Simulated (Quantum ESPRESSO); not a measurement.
# 1T-PbI2, 1 layer: a series in biaxial strain, part 3 of 9

What law, if any, do the results for 1T-PbI2, 1 layer follow against biaxial strain?

Quantum ESPRESSO 7.5; plane-wave DFT, PBE, GBRV ultrasoft pseudopotentials.

So far. Step 2 (Relaxing cell and ions of the reference):  The last row is no step: it is a fresh SCF in the final cell with a new plane-wave basis, -0 meV from the row before. Step 3 (Relaxing the ions, -4 %): The relaxation lowers the energy by 13 meV an atom.

## 4. Ground state, -4 %

The self-consistent run of this member.

The input, m0.scf.in:

```
&control
  prefix = 'm0.scf'
  outdir = './out'
  pseudo_dir = './pseudo'
  calculation = 'scf'
  tprnfor = .true.
/
&system
  ibrav = 0
  nat = 3
  ntyp = 2
  ecutwfc = 40
  ecutrho = 200
  occupations = 'smearing'
  smearing = 'fd'
  degauss = 0.002
  nbnd = 18
/
&electrons
  conv_thr = 1e-09
  mixing_beta = 0.4
  electron_maxstep = 120
  mixing_mode = 'plain'
/
ATOMIC_SPECIES
  I   126.9045  i_pbe_v1.uspp.F.UPF
  Pb  207.2000  pb_pbe_v1.uspp.F.UPF
CELL_PARAMETERS angstrom
  4.47883271424000 0.00000000000000 0.00000000000000
  -2.23941635712000 3.87878291040000 0.00000000000000
  0.00000000000000 0.00000000000000 16.78885438200000
ATOMIC_POSITIONS crystal
  I   0.666666666700 0.333333333300 0.383012229900
  Pb  0.000000000000 0.000000000000 0.500000000000
  I   0.333333333300 0.666666666700 0.616987770100
K_POINTS automatic
  6 6 1 0 0 0
```

Run with:

```
$ OMP_NUM_THREADS=1 mpirun -n 4 pw.x -nk 2 -in m0.scf.in > m0.scf.out
```

Log:

```text
[banner, memory and clock lines left out]
Program PWSCF v.7.5 starts
[citation notice left out]

[...]
Message from routine setup:
[...]
bravais-lattice index     =            0
     lattice parameter (alat)  =       8.4638  a.u.
     unit-cell volume          =    1968.2397 (a.u.)^3
     number of atoms/cell      =            3
     number of atomic types    =            2
     number of electrons       =        28.00
     number of Kohn-Sham states=           18
     kinetic-energy cutoff     =      40.0000  Ry
     charge density cutoff     =     200.0000  Ry
     scf convergence threshold =      1.0E-09
     mixing beta               =       0.4000
     number of iterations used =            8  plain     mixing
     Exchange-correlation= SLA  PW   PBE  PBE
                           (   1   4   3   4   0   0   0)

[...]
PseudoPot. # 1 for I  read from file:
     ./pseudo/i_pbe_v1.uspp.F.UPF
     Pseudo is Ultrasoft + core correction, Zval =  7.0
     Generated by new atomic code, or converted to UPF format
     Using radial grid of  893 points,  6 beta functions with:
                l(1) =   0
                l(2) =   0
                l(3) =   1
                l(4) =   1
                l(5) =   2
                l(6) =   2
     Q(r) pseudized with  8 coefficients,  rinner =    1.500   1.500   1.500
                                                       1.500   1.500

     PseudoPot. # 2 for Pb read from file:
     ./pseudo/pb_pbe_v1.uspp.F.UPF
     Pseudo is Ultrasoft + core correction, Zval = 14.0
     Generated by new atomic code, or converted to UPF format
     Using radial grid of  899 points,  6 beta functions with:
                l(1) =   0
                l(2) =   0
                l(3) =   1
                l(4) =   1
                l(5) =   2
                l(6) =   2
     Q(r) pseudized with  6 coefficients,  rinner =    1.000   1.000   1.000
                                                       1.000   1.000

     atomic species   valence    mass     pseudopotential
     I                 7.00   126.90450     I ( 1.00)
     Pb               14.00   207.20000     Pb( 1.00)

     12 Sym. Ops., with inversion, found

[...]
number of k points=     7  Fermi-Dirac smearing, width (Ry)=  0.0020
[...]
Dense  grid:    93785 G-vectors     FFT dimensions: (  40,  40, 144)

     Smooth grid:    67207 G-vectors     FFT dimensions: (  36,  36, 128)

     Check: negative core charge=   -0.000004

     Initial potential from superposition of free atoms

     starting charge      27.9974, renormalised to      28.0000

     negative rho (up, down):  1.698E-02 0.000E+00
     Starting wfcs are   17 randomized atomic wfcs +    1 random wfcs

     per-process dynamical memory:    39.8 Mb

     Self-consistent Calculation

     iteration #  1     ecut=    40.00 Ry     beta= 0.40
     Davidson diagonalization with overlap
     ethr =  1.00E-02,  avg # of iterations =  4.4

     Threshold (ethr) on eigenvalues was too large:
     Diagonalizing with lowered threshold

     Davidson diagonalization with overlap
     ethr =  2.39E-04,  avg # of iterations =  5.1

     negative rho (up, down):  1.651E-02 0.000E+00

     total energy              =    -295.58794623 Ry
     estimated scf accuracy    <       0.06405546 Ry

     iteration #  2     ecut=    40.00 Ry     beta= 0.40
[...]
negative rho (up, down):  1.656E-02 0.000E+00

[...]
total energy              =    -295.60140606 Ry
     estimated scf accuracy    <       0.01449469 Ry

     iteration #  3     ecut=    40.00 Ry     beta= 0.40
[...]
negative rho (up, down):  1.647E-02 0.000E+00

[...]
total energy              =    -295.60399082 Ry
     estimated scf accuracy    <       0.00170611 Ry

     iteration #  4     ecut=    40.00 Ry     beta= 0.40
[...]
negative rho (up, down):  1.644E-02 0.000E+00

[...]
total energy              =    -295.60419468 Ry
     estimated scf accuracy    <       0.00022569 Ry

     iteration #  5     ecut=    40.00 Ry     beta= 0.40
[...]
negative rho (up, down):  1.648E-02 0.000E+00

[...]
total energy              =    -295.60423658 Ry
     estimated scf accuracy    <       0.00000523 Ry

     iteration #  6     ecut=    40.00 Ry     beta= 0.40
[...]
negative rho (up, down):  1.657E-02 0.000E+00

[...]
total energy              =    -295.60425261 Ry
     estimated scf accuracy    <       0.00000138 Ry

     iteration #  7     ecut=    40.00 Ry     beta= 0.40
[...]
negative rho (up, down):  1.656E-02 0.000E+00

[...]
total energy              =    -295.60425294 Ry
     estimated scf accuracy    <       0.00000021 Ry

     iteration #  8     ecut=    40.00 Ry     beta= 0.40
[...]
negative rho (up, down):  1.657E-02 0.000E+00

[...]
total energy              =    -295.60425302 Ry
     estimated scf accuracy    <       0.00000002 Ry

     iteration #  9     ecut=    40.00 Ry     beta= 0.40
[...]
negative rho (up, down):  1.657E-02 0.000E+00

[...]
total energy              =    -295.60425303 Ry
     estimated scf accuracy    <          1.3E-09 Ry

     iteration # 10     ecut=    40.00 Ry     beta= 0.40
[...]
negative rho (up, down):  1.657E-02 0.000E+00

[...]
End of self-consistent calculation

          k = 0.0000 0.0000 0.0000 (  8469 PWs)   bands (ev):

   -17.9849 -17.9849 -17.9612 -17.9576 -17.9576 -13.8479 -13.3693  -8.7575
    -3.3031  -2.6763  -2.6763  -2.4501  -2.4501  -2.3282   0.7010   1.5776
     1.5776   3.4559

          k = 0.0000 0.1925 0.0000 (  8439 PWs)   bands (ev):

   -17.9910 -17.9791 -17.9631 -17.9581 -17.9575 -13.7273 -13.2958  -8.8284
    -3.5857  -3.3112  -2.9985  -2.9660  -2.4669  -1.9923   1.1296   1.6408
     1.7655   3.8280

[...]
the Fermi energy is    -0.3338 ev

!    total energy              =    -295.60425303 Ry
     estimated scf accuracy    <          3.1E-10 Ry
     smearing contrib. (-TS)   =       0.00000000 Ry
     internal energy E=F+TS    =    -295.60425303 Ry

     The total energy is F=E-TS. E is the sum of the following terms:
     one-electron contribution =    -450.90942837 Ry
     hartree contribution      =     233.81713674 Ry
     xc contribution           =    -160.14333986 Ry
     ewald contribution        =      81.63137846 Ry

     convergence has been achieved in  10 iterations

     negative rho (up, down):  1.657E-02 0.000E+00

     Forces acting on atoms (cartesian axes, Ry/au):

     atom    1 type  1   force =    -0.00000000   -0.00000000    0.00008882
     atom    2 type  2   force =     0.00000000    0.00000000    0.00000000
     atom    3 type  1   force =     0.00000000    0.00000000   -0.00008882

     Total force =     0.000126     Total SCF correction =     0.000038
     SCF correction compared to forces is large: reduce conv_thr to get better values

[...]
```

Elapsed: 12 s, on 4 MPI ranks of Arm Neoverse V1, shared host; peak memory 0.56 GiB.

Read from the output:

| Quantity | Value |
| --- | --- |
| free energy | -4021.9008 eV |
| Fermi energy | -0.3338 eV |
| valence top, on the run's zero | -1.992 eV |
| conduction bottom, on the run's zero | 0.7010 eV |
| gap by band count | 2.693 eV |

## 5. Electrostatic potential, -4 %

plot_num = 11 writes the bare and Hartree potential, from which vacuum levels or, in a crystal, the mean potential are read.

The input, m0.pot.in:

```
&inputpp
  prefix = 'm0.scf'
  outdir = './out'
  filplot = 'm0.pot.dat'
  plot_num = 11
/
```

Run with:

```
$ OMP_NUM_THREADS=1 mpirun -n 4 pp.x -in m0.pot.in > m0.pot.out
```

Log:

```text
[banner, memory and clock lines left out]
Program POST-PROC v.7.5 starts

          URL

     ./out/m0.scf.save/

     IMPORTANT: XC functional enforced from input :
     Exchange-correlation= PBE
                           (   1   4   3   4   0   0   0)
     Any further DFT definition will be discarded
     Please, verify this is what you really want

     Check: negative core charge=   -0.000004

     negative rho (up, down):  1.657E-02 0.000E+00

     Calling punch_plot, plot_num =  11
     Writing data to file  m0.pot.dat
     Message from routine chdens:
     namelist plot not found or invalid, exiting
```

Run time: 1.1 s. Hardware: 4 MPI ranks; peak memory 0.11 GiB.

Numbers from this step:

```
slope of the potential below                                          : -1.76e-4 eV/Å
lower vacuum line continued to the bottom atoms, over the valence top : 6.287 eV
vacuum level at the lower face over the valence top of the mesh       : 6.288 eV
```

Electrostatic potential energy of an electron; zero at the highest filled level of the SCF mesh. Potential energy, planar mean against z:

```csv
z (Å),"potential energy, planar mean (eV)"
0.0,6.29
0.5,6.29
1.0,6.29
1.5,6.29
2.0,6.29
2.5,6.29
3.0,6.29
3.5,6.28
4.0,6.25
4.5,6.14
5.0,5.62
5.5,3.25
6.0,-4.25
6.5,-8.24
7.0,-3.35
7.5,-0.201
8.0,-5.25
8.5,-7.38
9.0,-2.83
9.5,-0.279
10.0,-6.09
10.5,-7.74
11.0,-0.774
11.5,4.71
12.0,5.93
12.5,6.21
13.0,6.27
13.5,6.28
14.0,6.29
14.5,6.29
15.0,6.29
15.5,6.29
16.0,6.29
16.5,6.29
```

[end of part 3 of 9]

[Logs are printed without paths, hosts, clocks, repeated set-up lines and the standing remarks that a program may print on its own settings, such as how far it seeks lower states.]

[Hosts, paths, dates, database ids (printed as entryN), source tags and the programs' standing remarks are cut or masked in the printed files.]

[Maps of the electrostatic potential energy from the unnamed code leave out the sawtooth potential of an applied field or a dipole correction, so their vacuum need not be flat; planar profiles and work functions include it.]
